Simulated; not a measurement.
## Simulated STM of Au(110)-(2x1)-Li, hollow site

What would an STM show on Au(110)-(2x1)-Li, hollow site at several biases?

Calculated with an electronic-structure code; plane-wave DFT, PBE, built-in PAW, in the first sound run; inputs show where later runs differ.

**1. Set-up**

The cell holds 11 atoms: 10 Au and 1 Li. Its edges and angles: a = 4.080 Å, b = 5.770 Å, c = 23.773 Å, α = 90.0°, β = 90.0°, γ = 90.0°. Vacuum lies along c.

**2. Relaxing the slab**

The structure is relaxed first, because levels and dipoles at a surface follow the positions of the outer atoms.

The input, input.yaml:

```yaml
crystal:
  lattice:
    - [4.08, 0.0, 0.0]
    - [0.0, 5.7699913345, 0.0]
    - [0.0, 0.0, 23.7729788718]
  atoms:
    - { symbol: Au, position: [0.0, 0.0, 0.3575487971] }
    - { symbol: Au, position: [0.0, 0.5, 0.3575487971] }
    - { symbol: Au, position: [0.5, 0.25, 0.4182268401] }
    - { symbol: Au, position: [0.5, 0.75, 0.4182268401] }
    - { symbol: Au, position: [0.0, 0.0, 0.4789048831] }
    - { symbol: Au, position: [0.0, 0.5, 0.4789048831] }
    - { symbol: Au, position: [0.5, 0.25, 0.5395829261] }
    - { symbol: Au, position: [0.5, 0.75, 0.5395829261] }
    - { symbol: Au, position: [0.0, 0.0, 0.600260969] }
    - { symbol: Au, position: [0.0, 0.5, 0.600260969] }
    - { symbol: Li, position: [0.5, 0.25, 0.6424512029] }
kpoints:
  mp_grid: { grid: [7, 5, 1] }
hamiltonian:
  xc: pbe
scf:
  occupations: { method: fermi_dirac, width: 0.1 }
  convergence: { dr2_threshold: 1.0e-08 }
efield:
  axis: 3
  dipole_correction: true
  ramp_position: 0.97
  ramp_width: 0.06
relax:
  f_tol: 0.015
  max_steps: 90
  constraints: [{ sites: [0, 1, 2, 3] }]
output:
  write_potential: true
  write_density: true
  volumetric_format: npy
```

Launch:

```bash
> dft run input.yaml --threads 4 --pin off --max-ram 6144MiB --backend cpu --events-out ev --progress --plain --runs-dir out
```

Numbers of over 12 decimals in the logs are rounded to 6 here.

Output:

```text
Engine: dft, aarch64-unknown-linux-gnu
Pseudopotentials: kind: paw
Pseudopotential: Au, paw, valence charge 19, recommended cutoff 420 eV (normal), Au.paw
Pseudopotential: Li, paw, valence charge 3, recommended cutoff 420 eV (normal), Li.paw
Functional definition: PBE
  parameter kappa = 0.804
  parameter beta = 0.066725
  exchange = pbe_x(kappa = kappa, mu = beta*pi^2/3)
  correlation = pbe_c(beta = beta)
Crystal: 11 atoms, lattice volume = 559.653 Å³
Basis set: ecut = 420 eV, 10941 PW (Γ), exchange–correlation on 60×80×320 points (8 copies of the dense FFT grid, shifted against one another)
Bands: 116, of which v1, the nominal top of the filled ones, is band 97 counted from 1 (96 counted from 0)
Symmetry: 4 space group operations
Space group: Pmm2 (ITA 25), of the structure as read, at distance tolerance 8.2e-5 Å
k-points: 12 of 35
Non-local potential: Au, projectors of the file, l = 0: 3, l = 1: 2, l = 2: 2, l = 3: 1
Non-local potential: Li, projectors of the file, l = 0: 3, l = 1: 2, l = 2: 1
PAW form: soft (Blöchl's): semilocal exchange-correlation on the pseudo side does not see the compensation charge
PAW one-centre angular grid: Au, 590 points (default); XC on 64 Gauss nodes
PAW one-centre angular grid: Li, 110 points (default); XC on 64 Gauss nodes
Initial density: superposition of atomic densities (neutral atoms: chi_scale 0, normalization atom), corrected by the library's trained network
Initial wavefunctions: pseudopotential atomic-orbital guess
Functional: x = pbe(κ = 0.804, μ = 0.219515), c = pbe(β = 0.066725)
SCF iter   1: F=—  HF=-131696.364689 eV  |F-HF|=—  |Δ(HF+E_count)|=         —  Δρ=2.08e-3  dr2=1.93e-1  ethr=1.77e-3  p=0.177 e·Å  D=5.73e-2 V/Å  ΔV_dip=-1.36 eV  dr2_dipole=8.81e-3  V_vac-E_F(+/−)=3.19/4.55 eV  ⟨swp⟩=7.3  Hψ=5728  notcnv=0  defer=43
efield: sawtooth ramp at fractional position 0.9700 (set: `efield.ramp_position`, or a place that a band, a saddle search or an elastic batch's reference lends), width 0.0600; the density the first Hamiltonian is built on has a dipole p = 0.177 e·Å; the dipole correction subtracts the counter field D = 5.73e-2 V/Å, which shifts the + side's vacuum level by -1.36 eV against the − side's; the planar-averaged density in the ramp window peaks in size at 7.6e-6 e/Å³
preconditioner: auto → LDOS  [metal: Δε(μ)=0.038 eV  Ē_g=8.134 eV  σ=0.100 eV  W_gap=0.09  n_scr=118 (ndim 8)  ℏωp=16.5 eV  f_vac=0.619  D(μ)=3.24/eV (n_scr^D=6)  β→1.0]
SCF iter   2: F=—  HF=-131696.388931 eV  |F-HF|=—  |Δ(HF+E_count)|=   2.42e-2  Δρ=2.14e-3  dr2=9.55e-2  ethr=1.00e-4  p=0.191 e·Å  D=6.17e-2 V/Å  ΔV_dip=-1.47 eV  dr2_dipole=1.48e-3  V_vac-E_F(+/−)=3.44/4.90 eV  ⟨swp⟩=2.1  Hψ=2487  notcnv=0  defer=107
SCF iter   3: F=—  HF=-131696.373015 eV  |F-HF|=—  |Δ(HF+E_count)|=   1.59e-2  Δρ=3.47e-4  dr2=9.96e-4  ethr=4.95e-5  p=0.187 e·Å  D=6.04e-2 V/Å  ΔV_dip=-1.44 eV  dr2_dipole=2.62e-4  V_vac-E_F(+/−)=3.39/4.83 eV  ⟨swp⟩=2.0  Hψ=2049  notcnv=0  defer=107
SCF iter   4: F=—  HF=-131696.372961 eV  |F-HF|=—  |Δ(HF+E_count)|=   5.44e-5  Δρ=1.61e-4  dr2=1.75e-4  ethr=5.16e-7  p=0.185 e·Å  D=5.97e-2 V/Å  ΔV_dip=-1.42 eV  dr2_dipole=3.41e-6  V_vac-E_F(+/−)=3.41/4.83 eV  ⟨swp⟩=3.7  Hψ=2880  notcnv=0  defer=107
SCF iter   5: F=—  HF=-131696.372977 eV  |F-HF|=—  |Δ(HF+E_count)|=   1.66e-5  Δρ=4.36e-5  dr2=1.55e-5  ethr=9.07e-8  p=0.184 e·Å  D=5.96e-2 V/Å  ΔV_dip=-1.42 eV  dr2_dipole=4.84e-7  V_vac-E_F(+/−)=3.42/4.84 eV  ⟨swp⟩=2.4  Hψ=1983  notcnv=0  defer=107
SCF iter   6: F=—  HF=-131696.372984 eV  |F-HF|=—  |Δ(HF+E_count)|=   6.37e-6  Δρ=1.22e-5  dr2=1.15e-6  ethr=8.05e-9  p=0.184 e·Å  D=5.95e-2 V/Å  ΔV_dip=-1.41 eV  dr2_dipole=2.38e-9  V_vac-E_F(+/−)=3.42/4.84 eV  ⟨swp⟩=2.2  Hψ=2163  notcnv=0  defer=106
SCF iter   7: F=—  HF=-131696.372984 eV  |F-HF|=—  |Δ(HF+E_count)|=   8.67e-7  Δρ=4.68e-6  dr2=1.76e-7  ethr=5.94e-10  p=0.184 e·Å  D=5.95e-2 V/Å  ΔV_dip=-1.41 eV  dr2_dipole=7.85e-9  V_vac-E_F(+/−)=3.42/4.84 eV  ⟨swp⟩=3.5  Hψ=2892  notcnv=0  defer=106
SCF iter   8: F=—  HF=-131696.372985 eV  |F-HF|=—  |Δ(HF+E_count)|=   1.70e-7  Δρ=1.42e-6  dr2=1.52e-8  ethr=9.10e-11  p=0.184 e·Å  D=5.94e-2 V/Å  ΔV_dip=-1.41 eV  dr2_dipole=4.84e-11  V_vac-E_F(+/−)=3.43/4.84 eV  ⟨swp⟩=2.0  Hψ=1952  notcnv=0  defer=106
SCF iter   9: F=-131696.372985 eV  HF=-131696.372985 eV  |F-HF|=1.14e-8  |Δ(HF+E_count)|=   1.82e-8  Δρ=4.52e-7  dr2=1.47e-9  ethr=5.18e-12  p=0.184 e·Å  D=5.94e-2 V/Å  ΔV_dip=-1.41 eV  dr2_dipole=4.53e-11  V_vac-E_F(+/−)=3.43/4.84 eV  ⟨swp⟩=9.9  Hψ=9347  notcnv=0
SCF 1 converged in 9 iterations: F = -131696.372985 eV  dr2 = 1.47e-9
  greatest PAW one-centre occupation: 1.000 electrons in one spin orbital (limit 2), on the Au atom at site 2 (counted from 0), in its partial waves of l = 0
relax step   1: F+E_penalty+E_count = -131696.37298464 eV  Δ(F+E_penalty+E_count) = +0.000e0 eV  max|allowed force component| = 6.728e-1 eV/Å  Δτ_max = 0.0000 Å  (9 SCF iters, accepted)
Initial density: handed on by an earlier stage of this run
Initial wavefunctions: those handed on with the density
iter 1 solved again at ethr=7.85e-5 eV; its pass at ethr=3.10e-3 eV (dr2=1.52e-1 eV) is discarded
SCF iter   1: F=—  HF=-131696.580686 eV  |F-HF|=—  |Δ(HF+E_count)|=         —  Δρ=4.69e-3  dr2=1.30e-1  ethr=7.85e-5  p=0.184 e·Å  D=5.94e-2 V/Å  ΔV_dip=-1.41 eV  dr2_dipole=4.27e-3  V_vac-E_F(+/−)=3.43/4.84 eV  ⟨swp⟩=2.0  Hψ=5526  notcnv=0  defer=103
efield: sawtooth ramp at fractional position 0.9700 (set: `efield.ramp_position`, or a place that a band, a saddle search or an elastic batch's reference lends), width 0.0600; the density the first Hamiltonian is built on has a dipole p = 0.184 e·Å; the dipole correction subtracts the counter field D = 5.94e-2 V/Å, which shifts the + side's vacuum level by -1.41 eV against the − side's; the planar-averaged density in the ramp window peaks in size at 1.3e-5 e/Å³
preconditioner: auto → LDOS  [metal: Δε(μ)=0.049 eV  Ē_g=8.086 eV  σ=0.100 eV  W_gap=0.12  n_scr=118 (ndim 8)  ℏωp=16.5 eV  f_vac=0.615  D(μ)=3.27/eV (n_scr^D=6)  β→1.0]
SCF iter   2: F=—  HF=-131696.585595 eV  |F-HF|=—  |Δ(HF+E_count)|=   4.91e-3  Δρ=3.03e-3  dr2=1.90e-1  ethr=6.73e-5  p=0.198 e·Å  D=6.40e-2 V/Å  ΔV_dip=-1.52 eV  dr2_dipole=2.39e-2  V_vac-E_F(+/−)=3.33/4.86 eV  ⟨swp⟩=2.0  Hψ=2458  notcnv=0  defer=103
SCF iter   3: F=—  HF=-131696.551678 eV  |F-HF|=—  |Δ(HF+E_count)|=   3.39e-2  Δρ=6.30e-4  dr2=3.11e-3  ethr=6.73e-5  p=0.193 e·Å  D=6.25e-2 V/Å  ΔV_dip=-1.49 eV  dr2_dipole=2.82e-4  V_vac-E_F(+/−)=3.37/4.85 eV  ⟨swp⟩=2.1  Hψ=2268  notcnv=0  defer=103
[...]
SCF iter   8: F=—  HF=-131696.606052 eV  |F-HF|=—  |Δ(HF+E_count)|=   2.40e-7  Δρ=2.71e-6  dr2=9.10e-8  ethr=5.62e-10  p=0.214 e·Å  D=6.93e-2 V/Å  ΔV_dip=-1.65 eV  dr2_dipole=2.69e-8  V_vac-E_F(+/−)=3.25/4.90 eV  ⟨swp⟩=2.0  Hψ=1970  notcnv=0  defer=93
SCF iter   9: F=-131696.606052 eV  HF=-131696.606052 eV  |F-HF|=1.86e-8  |Δ(HF+E_count)|=   6.39e-8  Δρ=1.01e-6  dr2=8.81e-9  ethr=5.18e-12  p=0.214 e·Å  D=6.93e-2 V/Å  ΔV_dip=-1.65 eV  dr2_dipole=6.46e-10  V_vac-E_F(+/−)=3.25/4.90 eV  ⟨swp⟩=8.2  Hψ=9905  notcnv=0
SCF 3 converged in 9 iterations: F = -131696.606052 eV  dr2 = 8.81e-9
relax step   3: F+E_penalty+E_count = -131696.60605212 eV  Δ(F+E_penalty+E_count) = -5.443e-2 eV  max|allowed force component| = 9.656e-2 eV/Å  Δτ_max = 0.1730 Å  (9 SCF iters, accepted)
SCF iter   1: F=—  HF=-131696.613001 eV  |F-HF|=—  |Δ(HF+E_count)|=         —  Δρ=1.21e-3  dr2=1.02e-2  ethr=6.28e-5  p=0.214 e·Å  D=6.93e-2 V/Å  ΔV_dip=-1.65 eV  dr2_dipole=1.08e-3  V_vac-E_F(+/−)=3.26/4.91 eV  ⟨swp⟩=3.1  Hψ=2704  notcnv=0  defer=95
efield: sawtooth ramp at fractional position 0.9700 (set: `efield.ramp_position`, or a place that a band, a saddle search or an elastic batch's reference lends), width 0.0600; the density the first Hamiltonian is built on has a dipole p = 0.214 e·Å; the dipole correction subtracts the counter field D = 6.93e-2 V/Å, which shifts the + side's vacuum level by -1.65 eV against the − side's; the planar-averaged density in the ramp window peaks in size at 6.1e-6 e/Å³
preconditioner: auto → LDOS  [metal: Δε(μ)=0.082 eV  Ē_g=7.981 eV  σ=0.100 eV  W_gap=0.20  n_scr=118 (ndim 8)  ℏωp=16.5 eV  f_vac=0.607  D(μ)=3.10/eV (n_scr^D=6)  β→1.0]
SCF iter   2: F=—  HF=-131696.612566 eV  |F-HF|=—  |Δ(HF+E_count)|=   4.34e-4  Δρ=7.51e-4  dr2=1.48e-2  ethr=5.27e-6  p=0.217 e·Å  D=7.02e-2 V/Å  ΔV_dip=-1.67 eV  dr2_dipole=4.20e-3  V_vac-E_F(+/−)=3.26/4.93 eV  ⟨swp⟩=2.1  Hψ=2670  notcnv=0  defer=95
SCF iter   3: F=—  HF=-131696.610671 eV  |F-HF|=—  |Δ(HF+E_count)|=   1.90e-3  Δρ=2.20e-4  dr2=5.35e-4  ethr=5.27e-6  p=0.215 e·Å  D=6.94e-2 V/Å  ΔV_dip=-1.65 eV  dr2_dipole=1.14e-4  V_vac-E_F(+/−)=3.27/4.92 eV  ⟨swp⟩=2.0  Hψ=2050  notcnv=0  defer=95
SCF iter   4: F=—  HF=-131696.610682 eV  |F-HF|=—  |Δ(HF+E_count)|=   1.17e-5  Δρ=1.86e-4  dr2=3.47e-4  ethr=2.77e-7  p=0.214 e·Å  D=6.92e-2 V/Å  ΔV_dip=-1.65 eV  dr2_dipole=1.12e-5  V_vac-E_F(+/−)=3.27/4.92 eV  ⟨swp⟩=3.0  Hψ=2614  notcnv=0  defer=95
SCF iter   5: F=—  HF=-131696.610601 eV  |F-HF|=—  |Δ(HF+E_count)|=   8.18e-5  Δρ=2.44e-5  dr2=5.03e-6  ethr=1.80e-7  p=0.214 e·Å  D=6.91e-2 V/Å  ΔV_dip=-1.64 eV  dr2_dipole=1.05e-6  V_vac-E_F(+/−)=3.27/4.92 eV  ⟨swp⟩=2.0  Hψ=2104  notcnv=0  defer=95
SCF iter   6: F=—  HF=-131696.610641 eV  |F-HF|=—  |Δ(HF+E_count)|=   4.00e-5  Δρ=7.99e-6  dr2=4.47e-7  ethr=2.61e-9  p=0.214 e·Å  D=6.91e-2 V/Å  ΔV_dip=-1.64 eV  dr2_dipole=3.60e-8  V_vac-E_F(+/−)=3.27/4.92 eV  ⟨swp⟩=2.1  Hψ=2063  notcnv=0  defer=95
SCF iter   7: F=—  HF=-131696.610641 eV  |F-HF|=—  |Δ(HF+E_count)|=   2.64e-7  Δρ=3.30e-6  dr2=9.47e-8  ethr=2.31e-10  p=0.214 e·Å  D=6.91e-2 V/Å  ΔV_dip=-1.64 eV  dr2_dipole=5.54e-11  V_vac-E_F(+/−)=3.27/4.92 eV  ⟨swp⟩=2.1  Hψ=1981  notcnv=0  defer=95
SCF iter   8: F=-131696.610641 eV  HF=-131696.610641 eV  |F-HF|=1.94e-8  |Δ(HF+E_count)|=   1.59e-8  Δρ=9.43e-7  dr2=5.66e-9  ethr=5.18e-12  p=0.214 e·Å  D=6.90e-2 V/Å  ΔV_dip=-1.64 eV  dr2_dipole=1.08e-10  V_vac-E_F(+/−)=3.27/4.92 eV  ⟨swp⟩=8.4  Hψ=9944  notcnv=0
SCF 4 converged in 8 iterations: F = -131696.610641 eV  dr2 = 5.66e-9
relax step   4: F+E_penalty+E_count = -131696.61064089 eV  Δ(F+E_penalty+E_count) = -4.589e-3 eV  max|allowed force component| = 8.897e-3 eV/Å  Δτ_max = 0.0369 Å  (8 SCF iters, accepted)
NSCF: frozen V_eff on 12 k-points
the band table was solved once a step of the walk had ended and its energy, with any forces and stress, was formed, with the checks that follow a solve (7806 applications of the Hamiltonian). They found nothing against the state; the energy, forces and stress were not computed again (output.eigenvalues in the input reference)
WARN: The output density's exchange-correlation potential varies sharply where the density is thin. Do not read a vacuum level from v_tot or v_xc, or from such a field of the output density. On a cell that repeats whose density bears no net charge and no dipole along the vacuum's axis use v_es (v_loc + v_h of the components); under efield.dipole_correction with no amplitude use v_es + v_field, which holds any externa [...]
SCF converged after 8 iterations
Free energy (F): -131696.610641 eV
Harris-Foulkes:  -131696.610641 eV  (|F-HF|=1.94e-8)
Internal energy: -131696.505102 eV  (E = F + TS)
E sigma→0 (E₀):  -131696.557872 eV
Entropy (-TS):   -0.105539 eV (-9.594 meV/atom)
Fermi energy:    3.527852 eV
Dipole field:    D = 0.069035 V/Å  (p = 0.213513 e·Å, saw-weighted, corrected)
Work function:   Φ+ = 3.2750 eV   Φ− = 4.9162 eV
Levels:          The Fermi level and band energies are counted from a zero that moves with the ramp; work functions are not
--- Per-component energies (eV) ---
  E_band       = -5332.522220
  E_kinetic    = 6063.247236
  E_local      = -278481.990808  (includes V_loc(G=0)·N_el)
  E_nonlocal   = 709.943919
  E_hartree    = 136380.226899
  E_xc         = -2283.819322
  E_vxc        = -2756.038036  (∫ρ·V_xc dr)
  E_paw        = -97089.883245  (= ΣΔE_a)
  E_vpaw       = -3632.396517  (= ΣTr[D̂ρ^β])
  E_aug_tail   = 0.014392  (compensation charges beyond the density's cutoff)
  E_efield     = 0.007370  (sawtooth field / dipole correction)
  E_vefield    = 4.230328  (∫n·V_field dr)
  E_ewald      = 103005.748456
  E_smearing   = -0.105539  (= −TS)
  E_closure    = 0.000000  (closes the sum)
  Σ components = -131696.610641   (vs F -131696.610641, Δ=0.00e0)
--- Forces (eV/Å), atoms counted from 1 ---
  atom   1  Au    -0.00000000    -0.00404309     0.21357203
  atom   2  Au    -0.00000000     0.00404309     0.21357203
  atom   3  Au     0.00000000     0.00000000    -0.22513272
  atom   4  Au     0.00000000     0.00000000    -0.22370542
  atom   5  Au    -0.00000000    -0.00230912     0.00889708
  atom   6  Au    -0.00000000     0.00230912     0.00889708
  atom   7  Au     0.00000000     0.00000000    -0.00009361
  atom   8  Au     0.00000000     0.00000000    -0.00486913
  atom   9  Au     0.00000000    -0.00281859     0.00292803
  atom  10  Au    -0.00000000     0.00281859     0.00292803
  atom  11  Li    -0.00000000     0.00000000     0.00310756
  max |Σ_I F_I| component: 1.01e-4 eV/Å
--- Band table (eV; the first three rows and the last of 12) ---
  k-point 0: bands = [... 93 lower, 1.8448, 3.3275, 3.5741, 3.6452, 4.1020, 4.1725, 4.9848, 5.4987, ... 15 higher]
  k-point 1: bands = [... 93 lower, 1.7859, 2.0316, 2.2128, 3.5495, 3.6330, 5.4814, 5.6513, 6.0430, ... 15 higher]
  k-point 2: bands = [... 93 lower, 1.7669, 1.8378, 2.0289, 2.5721, 4.1441, 4.9874, 6.2518, 7.1177, ... 15 higher]
  k-point 11: bands = [... 93 lower, 2.3165, 2.4065, 2.9592, 3.1088, 3.6292, 3.9393, 4.3690, 4.6614, ... 15 higher]
--- Relaxed structure (4 steps of the walk, 4 accepted, 0 SCFs on fresh bases) ---
  F+E_penalty+E_count = -131696.61064089 eV   max|allowed force component| = 8.897e-3 eV/Å
  atoms:
    - { symbol: Au, position: [0.0, 0.0, 0.357549] }
    - { symbol: Au, position: [0.0, 0.500000, 0.357549] }
    - { symbol: Au, position: [0.5, 0.250000, 0.418227] }
    - { symbol: Au, position: [0.5, 0.750000, 0.418227] }
    - { symbol: Au, position: [-1.2601553400737376e-18, -0.00245538, 0.483397] }
    - { symbol: Au, position: [-1.6456721257801584e-18, 0.502455, 0.483397] }
    - { symbol: Au, position: [0.5, 0.250000, 0.546314] }
    - { symbol: Au, position: [0.5, 0.750000, 0.551629] }
    - { symbol: Au, position: [-3.847817172368972e-18, 0.00195842, 0.611682] }
    - { symbol: Au, position: [-3.540326732150318e-18, 0.498042, 0.611682] }
    - { symbol: Li, position: [0.5, 0.250000, 0.659316] }
```

Wall time 1.7 min (4 threads of Arm Neoverse V1, shared host); peak memory 1.7 GiB; 6.6 min of CPU time.

Relaxation path:

| step | energy less that of the first step (eV) | largest force component (eV/Å) |
| --- | --- | --- |
| 1 | 0.0000 | 0.6728 |
| 2 | -0.1786 | 0.2768 |
| 3 | -0.2331 | 0.0966 |
| 4 | -0.2377 | 0.0089 |

The run keeps the 4 symmetry operations that it works with, so distortions that break them were not tested.

The atoms that moved most (Å):

| atom | dx | dy | dz | length |
| --- | --- | --- | --- | --- |
| Li11 | 0.000 | 0.000 | 0.401 | 0.401 |
| Au8 | 0.000 | 0.000 | 0.286 | 0.286 |
| Au9 | 0.000 | 0.011 | 0.272 | 0.272 |
| Au10 | 0.000 | -0.011 | 0.272 | 0.272 |
| Au7 | 0.000 | 0.000 | 0.160 | 0.160 |
| Au6 | 0.000 | 0.014 | 0.107 | 0.108 |
| Au5 | 0.000 | -0.014 | 0.107 | 0.108 |

Numbers from this step:

```yaml
energy_at_zero_smearing: -131696.5579 eV
work_function_upper_face: 3.275 eV
work_function_lower_face: 4.916 eV
dipole_along_the_normal: 0.2135 e·Å
step_between_the_vacuum_levels: -1.641 eV
```

The relaxation took 4 steps and lowered the energy by 0.24 eV; the largest force on the free atoms ends at 0.0089 eV/Å.

The work function of the upper face is 3.28 eV.

[end of part 1 of 3]

[Logs are printed without paths, hosts, clocks, repeated set-up lines and the standing remarks that a program may print on its own settings, such as how far it seeks lower states.]

[Hosts, paths, dates, database ids (printed as entryN), source tags and the programs' standing remarks are cut or masked in the printed files.]
